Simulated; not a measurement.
**The 1T-IrSe2 bilayer (AA) between two gates**

How do the bands of the 1T-IrSe2 bilayer (AA) follow a displacement field between two gates?

Program: an electronic-structure code. Level of theory: plane-wave DFT, PBE-D3(BJ), built-in PAW, in the first sound run; inputs show where later runs differ. Results are calculated unless marked as measured.

## Step 1: Starting point

The cell holds 6 atoms: 4 Se and 2 Ir. Its edges and angles: a = 3.560 Å, b = 3.560 Å, c = 48.414 Å, α = 90.0°, β = 90.0°, γ = 120.0°. Regions: layer 1: 1T-IrSe2, 3 atoms (2 Se and 1 Ir); layer 2: 1T-IrSe2, 3 atoms (2 Se and 1 Ir). Vacuum lies along c.

## Step 2: Relaxing the slab

The starting cell is a guess, so the in-plane lattice and the atoms are relaxed first, with the slab cut off from its images along the normal.

input.yaml

```yaml
crystal:
  lattice:
    - [3.560207, 0.0, 0.0]
    - [-1.7801035, 3.0832297047, 0.0]
    - [0.0, 0.0, 48.4144048641]
  atoms:
    - { symbol: Se, position: [0.6666666667, 0.3333333333, 0.4100019417] }
    - { symbol: Ir, position: [0.0, 0.0, 0.4389933384], spin: 1.0 }
    - { symbol: Se, position: [0.3333333333, 0.6666666667, 0.467984735] }
    - { symbol: Se, position: [0.6666666667, 0.3333333333, 0.532015265] }
    - { symbol: Ir, position: [0.0, 0.0, 0.5610066616], spin: 1.0 }
    - { symbol: Se, position: [0.3333333333, 0.6666666667, 0.5899980583] }
  periodic: [true, true, false]
magnetization:
  spin_polarized: true
kpoints:
  mp_grid: { grid: [12, 12, 1] }
hamiltonian:
  xc: pbe
  dispersion: d3bj
scf:
  occupations: { method: fermi_dirac, width: 0.05 }
  convergence: { dr2_threshold: 1.0e-09 }
relax:
  f_tol: 0.004
  max_steps: 90
  cell: {}
output:
  write_potential: true
  write_density: true
  volumetric_format: npy
```

Command:

```sh
$ dft run input.yaml --threads 4 --pin off --max-ram 12288MiB --backend cpu --events-out ev --progress --plain --runs-dir out
```

Numbers of over 12 decimals in the logs are rounded to 6 here.

Log:

```text
Warning: relax.cell: scf.convergence.dr2_threshold = 1e-9 eV is looser than the 1.71316506264e-10 eV advised for a relaxation that steers and ends on the stress (1e-10 eV for each atom of the cell: 6, times the square of relax.cell.stress_2d_tol = 0.05 N/m over 18.7 Å (the atoms' height at the walk's start and 5 Å past either face), 2.672e-2 GPa, over a crystal's default 0.05). What an SCF threshold leaves in a stress goes as its square root, and in the free energy as the threshold itself, and one threshold admits the most on a small cell: [figures from the program's tests cut] Set scf.convergence.dr2_threshold to 1.71316506264e-10 eV or tighter. [rest of the remark cut]
Engine: dft, aarch64-unknown-linux-gnu
Pseudopotentials: kind: paw
Pseudopotential: Se, paw, valence charge 16, recommended cutoff 420 eV (normal), Se.paw
Pseudopotential: Ir, paw, valence charge 17, recommended cutoff 420 eV (normal), Ir.paw
Functional definition: PBE
  parameter kappa = 0.804
  parameter beta = 0.066725
  exchange = pbe_x(kappa = kappa, mu = beta*pi^2/3)
  correlation = pbe_c(beta = beta)
Crystal: 6 atoms, lattice volume = 531.442 Å³
Basis set: ecut = 420 eV, 10235 PW (Γ), exchange–correlation on 48×48×648 points (8 copies of the dense FFT grid, shifted against one another)
Bands: 60, of which v1, the nominal top of the filled ones, is band 49 counted from 1 (48 counted from 0)
Symmetry: 12 space group operations
Space group: P-3m1 (ITA 164), of the structure as read, at distance tolerance 8.1e-5 Å
Magnetic group: BNS 164.85 (UNI 1315), of the structure as read, at distance tolerance 8.1e-5 Å
k-points: 19 of 144
Non-local potential: Se, projectors of the file, l = 0: 2, l = 1: 2, l = 2: 3, l = 3: 1
Non-local potential: Ir, projectors of the file, l = 0: 3, l = 1: 2, l = 2: 2, l = 3: 1
PAW form: soft (Blöchl's): semilocal exchange-correlation on the pseudo side does not see the compensation charge
PAW one-centre angular grid: Se, 590 points (default); XC on 64 Gauss nodes
PAW one-centre angular grid: Ir, 590 points (default); XC on 64 Gauss nodes
Initial density: superposition of atomic densities (neutral atoms: chi_scale 0, normalization atom)
Starting moments: Σ|m| = 2 μB on 2 of 6 sites
Initial wavefunctions: pseudopotential atomic-orbital guess
Functional: x = pbe(κ = 0.804, μ = 0.219515), c = pbe(β = 0.066725)
iter 1 solved again at ethr=1.06e-3 eV; its pass at ethr=3.10e-3 eV (dr2=1.04e0 eV) is discarded
SCF iter   1: F=—  HF=-45749.079075 eV  |F-HF|=—  |Δ(HF+E_count)|=         —  Δρ=1.20e-2 (↑1.20e-2 ↓9.24e-3)  dr2=1.04e0  dr2_m=7.27e-2  M=1.601 μB ∫|m|=1.624 μB  β_m=0.30  ethr=1.06e-3  ⟨swp⟩=3.0  Hψ=16889  notcnv=0
Mixer restart at iter 1: flushing history
preconditioner: auto → LDOS  [metal: Δε(μ)=0.018 eV  Ē_g=9.607 eV  σ=0.050 eV  W_gap=0.09  n_scr=60 (ndim 8)  ℏωp=10.4 eV  f_vac=0.745  D(μ)=5.85/eV (n_scr^D=20)]
spin=Collinear: LDOS preconditioning applied to the charge; magnetization (m = ρ↑ − ρ↓) channel mixes plain (no charge-response kernel on spin).
SCF iter   2: F=—  HF=-45749.484379 eV  |F-HF|=—  |Δ(HF+E_count)|=   4.05e-1  Δρ=8.63e-3 (↑8.63e-3 ↓6.66e-3)  dr2=4.23e-1  dr2_m=5.40e-2  M=1.521 μB ∫|m|=1.547 μB  β_m=0.59  ethr=1.06e-3  ⟨swp⟩=3.7  Hψ=3950  notcnv=0  defer=24
SCF iter   3: F=—  HF=-45750.066873 eV  |F-HF|=—  |Δ(HF+E_count)|=   5.82e-1  Δρ=2.64e-3 (↑2.64e-3 ↓1.88e-3)  dr2=1.51e-2  dr2_m=2.15e-2  M=1.205 μB ∫|m|=1.237 μB  β_m=0.70  ethr=4.32e-4  ⟨swp⟩=4.4  Hψ=4483  notcnv=0  defer=138
SCF iter   4: F=—  HF=-45750.182560 eV  |F-HF|=—  |Δ(HF+E_count)|=         —  Δρ=3.63e-3 (↑3.37e-3 ↓3.63e-3)  dr2=1.53e-3  dr2_m=5.94e-2  M=0.490 μB ∫|m|=0.519 μB  β_m=0.70  ethr=1.54e-5  ⟨swp⟩=3.3  Hψ=5133  notcnv=0  defer=224
SCF iter   5: F=—  HF=-45750.179165 eV  |F-HF|=—  |Δ(HF+E_count)|=   3.39e-3  Δρ=1.73e-3 (↑1.73e-3 ↓1.51e-3)  dr2=1.71e-3  dr2_m=1.25e-2  M=0.293 μB ∫|m|=0.312 μB  β_m=0.85  ethr=1.56e-6  ⟨swp⟩=3.6  Hψ=5231  notcnv=0  defer=224
SCF iter   6: F=—  HF=-45750.179714 eV  |F-HF|=—  |Δ(HF+E_count)|=   5.49e-4  Δρ=5.32e-4 (↑3.99e-4 ↓5.32e-4)  dr2=1.17e-3  dr2_m=8.68e-4  M=0.092 μB ∫|m|=0.099 μB  β_m=0.81  ethr=1.56e-6  ⟨swp⟩=3.1  Hψ=5090  notcnv=0  defer=224
SCF iter   7: F=—  HF=-45750.179317 eV  |F-HF|=—  |Δ(HF+E_count)|=   3.97e-4  Δρ=1.59e-4 (↑1.54e-4 ↓1.59e-4)  dr2=3.71e-5  dr2_m=1.15e-4  M=0.038 μB ∫|m|=0.042 μB  β_m=0.91  ethr=1.19e-6  ⟨swp⟩=3.0  Hψ=4700  notcnv=0  defer=224
SCF iter   8: F=—  HF=-45750.179341 eV  |F-HF|=—  |Δ(HF+E_count)|=   2.42e-5  Δρ=3.86e-5 (↑3.86e-5 ↓2.94e-5)  dr2=6.59e-6  dr2_m=4.82e-6  M=0.007 μB ∫|m|=0.008 μB  β_m=0.85  ethr=3.79e-8  ⟨swp⟩=3.9  Hψ=5564  notcnv=0  defer=224
SCF iter   9: F=—  HF=-45750.179332 eV  |F-HF|=—  |Δ(HF+E_count)|=   8.85e-6  Δρ=8.03e-6 (↑7.77e-6 ↓8.03e-6)  dr2=3.38e-7  dr2_m=1.93e-7  M=0.001 μB ∫|m|=0.001 μB  β_m=0.85  ethr=6.72e-9  ⟨swp⟩=3.4  Hψ=5046  notcnv=0  defer=224
SCF iter  10: F=—  HF=-45750.179334 eV  |F-HF|=—  |Δ(HF+E_count)|=   1.86e-6  Δρ=1.76e-6 (↑1.63e-6 ↓1.76e-6)  dr2=3.72e-8  dr2_m=5.28e-9  M=0.000 μB ∫|m|=0.000 μB  β_m=0.84  ethr=3.45e-10  ⟨swp⟩=3.9  Hψ=5506  notcnv=0  defer=224
SCF iter  11: F=—  HF=-45750.179334 eV  |F-HF|=—  |Δ(HF+E_count)|=   1.38e-7  Δρ=6.77e-7 (↑3.93e-7 ↓6.77e-7)  dr2=4.21e-9  dr2_m=7.33e-10  M=-0.000 μB ∫|m|=0.000 μB  β_m=0.81  ethr=3.80e-11  ⟨swp⟩=3.2  Hψ=4353  notcnv=0  defer=224
SCF iter  12: F=—  HF=-45750.179334 eV  |F-HF|=—  |Δ(HF+E_count)|=   2.53e-8  Δρ=1.47e-7 (↑1.42e-7 ↓1.47e-7)  dr2=4.08e-10  dr2_m=3.79e-11  M=-0.000 μB ∫|m|=0.000 μB  β_m=0.72  ethr=4.30e-12  ⟨swp⟩=3.2  Hψ=4780  notcnv=0  defer=224
SCF iter  13: F=-45750.179334 eV  HF=-45750.179334 eV  |F-HF|=2.25e-9  |Δ(HF+E_count)|=   6.31e-9  Δρ=3.38e-8 (↑3.38e-8 ↓3.10e-8)  dr2=2.63e-11  dr2_m=1.82e-12  M=0.000 μB ∫|m|=0.000 μB  ethr=1.00e-12  ⟨swp⟩=8.1  Hψ=15674  notcnv=0
WARN: the starting moments were not kept: the SCF closed with an absolute magnetisation of 3.3e-6 μB, where they sum to 2 μB in size (2 sites). That is at most 0.1 of that sum. Measured as dr2_m measures the in/out step, that magnetisation stands 5.2e-13 eV from none, at or under the dr2_threshold of 1.0e-9 eV: it is no larger than a step whose dr2_m would equal this threshold. The system may hold no moment; this SCF [...]
SCF 1 converged in 13 iterations: F = -45750.179334 eV  dr2 = 2.63e-11
  greatest PAW one-centre occupation: 1.000 electrons in one spin orbital (limit 2), on the Ir atom at site 4 (counted from 0), in its partial waves of l = 0
[...]
SCF iter   4: F=—  HF=-45750.507292 eV  |F-HF|=—  |Δ(HF+E_count)|=   6.21e-4  Δρ=3.85e-6 (↑3.85e-6 ↓3.85e-6)  dr2=1.53e-7  dr2_m=7.88e-13  M=-0.000 μB ∫|m|=0.000 μB  β_m=0.71  ethr=9.22e-10  ⟨swp⟩=3.4  Hψ=4189  notcnv=0  defer=32
SCF iter   5: F=—  HF=-45750.507337 eV  |F-HF|=—  |Δ(HF+E_count)|=   4.56e-5  Δρ=4.63e-7 (↑4.63e-7 ↓4.59e-7)  dr2=7.25e-9  dr2_m=2.72e-13  M=-0.000 μB ∫|m|=0.000 μB  β_m=0.72  ethr=1.56e-10  ⟨swp⟩=3.3  Hψ=4137  notcnv=0  defer=54
SCF iter   6: F=—  HF=-45750.507452 eV  |F-HF|=—  |Δ(HF+E_count)|=   1.14e-4  Δρ=2.99e-7 (↑2.99e-7 ↓2.98e-7)  dr2=3.00e-9  dr2_m=5.65e-14  M=-0.000 μB ∫|m|=0.000 μB  β_m=0.78  ethr=7.40e-12  ⟨swp⟩=5.4  Hψ=6316  notcnv=0  defer=80
iter 7 met the thresholds in force, and the SCF goes on: an eigenvalue changes by 2.09 meV, over its tolerance of 0.05 meV (output.eigenvalues, Limitations)
SCF iter   7: F=-45750.507452 eV  HF=-45750.507452 eV  |F-HF|=2.73e-8  |Δ(HF+E_count)|=   1.20e-8  Δρ=1.10e-7 (↑1.10e-7 ↓1.10e-7)  dr2=4.04e-10  dr2_m=2.25e-14  M=-0.000 μB ∫|m|=0.000 μB  β_m=0.89  ethr=1.02e-12  ⟨swp⟩=20.9  Hψ=18062  notcnv=0
iter 8 met the thresholds in force, and the SCF goes on: an eigenvalue changes by 0.91 meV, over its tolerance of 0.05 meV (output.eigenvalues, Limitations)
SCF iter   8: F=-45750.507452 eV  HF=-45750.507452 eV  |F-HF|=2.47e-10  |Δ(HF+E_count)|=   2.75e-8  Δρ=2.37e-8 (↑2.36e-8 ↓2.37e-8)  dr2=2.30e-11  dr2_m=1.62e-15  M=-0.000 μB ∫|m|=0.000 μB  β_m=1.00  ethr=1.00e-12  ⟨swp⟩=9.6  Hψ=13310  notcnv=0
Mixer restart at iter 8: flushing history
iter 9 met the thresholds in force, and the SCF goes on: an eigenvalue changes by 0.19 meV, over its tolerance of 0.06 meV (output.eigenvalues, Limitations)
SCF iter   9: F=-45750.507452 eV  HF=-45750.507452 eV  |F-HF|=7.42e-10  |Δ(HF+E_count)|=  9.24e-10  Δρ=5.10e-8 (↑5.09e-8 ↓5.10e-8)  dr2=6.45e-10  dr2_m=3.98e-16  M=-0.000 μB ∫|m|=0.000 μB  β_m=1.00  ethr=1.00e-12  ⟨swp⟩=8.5  Hψ=12611  notcnv=0  κ⁻¹=1.0e0(r=1)
SCF iter  10: F=-45750.507452 eV  HF=-45750.507452 eV  |F-HF|=3.93e-10  |Δ(HF+E_count)|=  2.18e-10  Δρ=1.34e-8 (↑1.34e-8 ↓1.33e-8)  dr2=3.52e-11  dr2_m=3.52e-16  M=-0.000 μB ∫|m|=0.000 μB  ethr=1.00e-12  ⟨swp⟩=7.1  Hψ=11356  notcnv=0
the starting moments were not kept: the SCF closed with an absolute magnetisation of 1.1e-7 μB, where they sum to 2 μB in size (2 sites). That is at most 0.1 of that sum. Measured as dr2_m measures the in/out step, that magnetisation stands 7.4e-16 eV from none, at or under the dr2_threshold of 1.0e-9 eV: it is no larger than a step whose dr2_m would equal this threshold.
SCF 9 converged in 10 iterations: F = -45750.507452 eV  dr2 = 3.52e-11
relax step   9: F+E_penalty+E_count = -45750.50745162 eV  Δ(F+E_penalty+E_count) = -1.061e-3 eV  max|allowed force component| = 9.046e-4 eV/Å  Δτ_max = 0.0000 Å  P = -0.011 N/m  Ω = 563.955 Å³  fix = [c, alpha, beta]  reactions: c -0.000 N/m  stress off target by 1.12e-2 N/m on what of the cell is left free  SCF on the basis re-selected at this cell (its energy is not comparable with the rows above)  (10 SCF iters)
basis re-selected at this cell: Δ(F+E_penalty+E_count) = -1.061e-3 eV, ΔP = -0.007 N/m vs the last step (what re-selecting the basis moved, of the pressure what is left beyond the Pulay correction that the steps carried, after the strain that the cell walked since its last selection, with what the two solves' SCF thresholds leave and, on support functions, any second-order correction that the steps lacked; it is no measure of the basis error at this ecutwfc). The dense FFT grid was sized anew with the basis: this SCF ran on 25×25×324 points, the steps before it on 24×24×324, so part of this shift can come from that change (see relax.cell in the input reference). [rest of the remark cut]
WARN: The output density's exchange-correlation potential varies sharply where the density is thin. Do not read a vacuum level from v_tot or v_xc, or from such a field of the output density. On a cell that repeats whose density bears no net charge and no dipole along the vacuum's axis use v_es (v_loc + v_h of the components); under efield.dipole_correction with no amplitude use v_es + v_field, which holds any externa [...]
SCF converged after 10 iterations
an eigenvalue changed by more than its tolerance at an iteration that met the thresholds in force, so the SCF went on 3 times, its first undamped step at iteration 8: the last check found none over its tolerance
Magnetization: -0.0000 μB (49.0000 up, 49.0000 down)
Absolute magnetization: 0.0000 μB (∫|ρ↑−ρ↓|, with the PAW one-centre terms)
Spin contamination: 0.0000 ħ² per cell (⟨S²⟩ above its minimum at these occupations)
Per-site moments (μB) at R_I (Å): [(-1.1631965501073692e-8, 1.026695), (-1.9141289477338696e-8, 1.026695), (-9.42022553725693e-9, 1.030952), (-9.420225636333927e-9, 1.030952), (-1.914128944953381e-8, 1.026695), (-1.1631965478084867e-8, 1.026695)]
Free energy (F): -45750.507452 eV
Harris-Foulkes:  -45750.507452 eV  (|F-HF|=3.93e-10)
Internal energy: -45750.449742 eV  (E = F + TS)
E sigma→0 (E₀):  -45750.478597 eV
Entropy (-TS):   -0.057709 eV (-9.618 meV/atom)
Fermi energy:    -5.247506 eV
--- Per-component energies (eV) ---
  E_band       = -3585.016800
  E_kinetic    = 1721.348498
  E_local      = -679628.895383  (includes V_loc(G=0)·N_el)
  E_nonlocal   = -2230.629509
  E_hartree    = 338570.473291
  E_xc         = -951.783411
  E_vxc        = -991.697234  (∫ρ·V_xc dr)
  E_paw        = -26096.744825  (= ΣΔE_a)
  E_vpaw       = 403.910289  (= ΣTr[D̂ρ^β])
  E_aug_tail   = -0.002182  (compensation charges beyond the density's cutoff)
  E_ewald      = 322868.063210
  E_disp       = -2.279432  (pairwise vdW)
  E_smearing   = -0.057709  (= −TS)
  E_closure    = 0.000000  (closes the sum)
  Σ components = -45750.507452   (vs F -45750.507452, Δ=0.00e0)
--- Forces (eV/Å), atoms counted from 1 ---
  atom   1  Se    -0.00000000     0.00000000     0.00090464
  atom   2  Ir    -0.00000000    -0.00000000    -0.00057957
  atom   3  Se    -0.00000000    -0.00000000    -0.00024705
  atom   4  Se     0.00000000     0.00000000     0.00024705
  atom   5  Ir     0.00000000     0.00000000     0.00057957
  atom   6  Se    -0.00000000    -0.00000000    -0.00090464
  max |Σ_I F_I| component: 4.63e-18 eV/Å
--- 2D stress c σ (N/m, compression-positive) ---
       -0.011237      -0.000000       0.000000
       -0.000000      -0.011237       0.000000
        0.000000       0.000000      -0.000000
  P = ½ c Tr σ = -0.0112 N/m
--- Band table (eV; the first three rows and the last of 38) ---
  k-point 0 ↑: bands = [... 45 lower, -5.7982, -5.7982, -5.4362, -5.4362, -4.8486, -2.1839, -2.1839, -1.5732, ... 7 higher]
  k-point 1 ↑: bands = [... 45 lower, -5.6742, -5.6591, -5.3411, -5.2575, -4.4769, -2.6482, -2.3332, -2.1199, ... 7 higher]
  k-point 2 ↑: bands = [... 45 lower, -5.6524, -5.5270, -5.2037, -5.1581, -4.4934, -3.0447, -2.8016, -2.5919, ... 7 higher]
  k-point 18 ↓: bands = [... 45 lower, -6.9048, -5.8031, -5.8031, -5.4317, -5.4317, -3.2994, -3.2994, -2.2709, ... 7 higher]
  the weakly bound empty levels are not read free of the cell's end (no_gap_told)
--- Relaxed structure (8 steps of the walk, 8 accepted, 1 SCFs on fresh bases) ---
  F+E_penalty+E_count = -45750.50745162 eV   max|allowed force component| = 9.046e-4 eV/Å   (the final SCF, on the basis selected at the relaxed cell)
  cell:  # Å, volume = 563.9548 Å³
    - [3.667495, 0.0, 0]
    - [-1.833747, 3.176144, 0]
    - [0, 0, 48.4144048641]
  atoms:
    - { symbol: Se, position: [0.666667, 0.333333, 0.421450] }
    - { symbol: Ir, position: [2.753829501981008e-18, 5.507659003962034e-18, 0.448471] }
    - { symbol: Se, position: [0.333333, 0.666667, 0.475896] }
    - { symbol: Se, position: [0.666667, 0.333333, 0.524104] }
    - { symbol: Ir, position: [-2.7538295019810048e-18, -5.507659003962031e-18, 0.551529] }
    - { symbol: Se, position: [0.333333, 0.666667, 0.578550] }
```

Run time: 3.9 min. Hardware: 4 threads of Arm Neoverse V1, shared host; peak memory 1.8 GiB; 15 min of CPU time.

Step by step:

```csv
step,energy less that of the first step (eV),largest force component (eV/Å),volume (Å³)
1,0.0000,0.2588,531.44
2,-0.1695,0.1790,548.12
3,-0.2886,0.1424,553.79
4,-0.3137,0.2119,560.69
5,-0.3247,0.1315,565.55
6,-0.3268,0.0453,564.10
7,-0.3271,0.0044,563.69
8,-0.3271,0.0008,563.95
9*,-0.3281,0.0009,563.95
```

Relaxation steps marked * repeat the geometry before them on a plane-wave basis chosen anew for their cell, so energy and pressure can jump there.

Forces are held to the 12 operations that the run works with; a distortion that breaks them can't arise in this run.

```csv
cell as run,before,after,change
a (Å),3.560,3.667,+3.0 %
b (Å),3.560,3.667,+3.0 %
```

The atoms that moved most (Å, along periodic axes as changes of fractional coordinates times the final cell, across vacuum about the mean position):

```csv
atom,dx,dy,dz,length
Se1,0.000,0.000,0.554,0.554
Se6,0.000,0.000,-0.554,0.554
Ir2,0.000,0.000,0.459,0.459
Ir5,0.000,0.000,-0.459,0.459
Se4,0.000,0.000,-0.383,0.383
Se3,0.000,0.000,0.383,0.383
```

The relaxed structure:

```xyz
6
Lattice="3.6675 0.0000 0.0000 -1.8337 3.1761 0.0000 0.0000 0.0000 48.4144" Properties=species:S:1:pos:R:3
Se    1.8337    1.0587   20.4043
Ir    0.0000    0.0000   21.7125
Se    0.0000    2.1174   23.0402
Se    1.8337    1.0587   25.3742
Ir    0.0000    0.0000   26.7019
Se    0.0000    2.1174   28.0101
```

This step gave:

| Quantity | Value |
| --- | --- |
| energy at zero smearing | -45750.4786 eV |

The lattice constant a goes from 3.560 to 3.667 Å.

[end of part 1 of 3]

[Logs are printed without paths, hosts, clocks, repeated set-up lines and the standing remarks that a program may print on its own settings, such as how far it seeks lower states.]

[Hosts, paths, dates, database ids (printed as entryN), source tags and the programs' standing remarks are cut or masked in the printed files.]

[Maps of the electrostatic potential energy from the program leave out the sawtooth potential of an applied field or a dipole correction, so their vacuum need not be flat; planar profiles and work functions include it.]
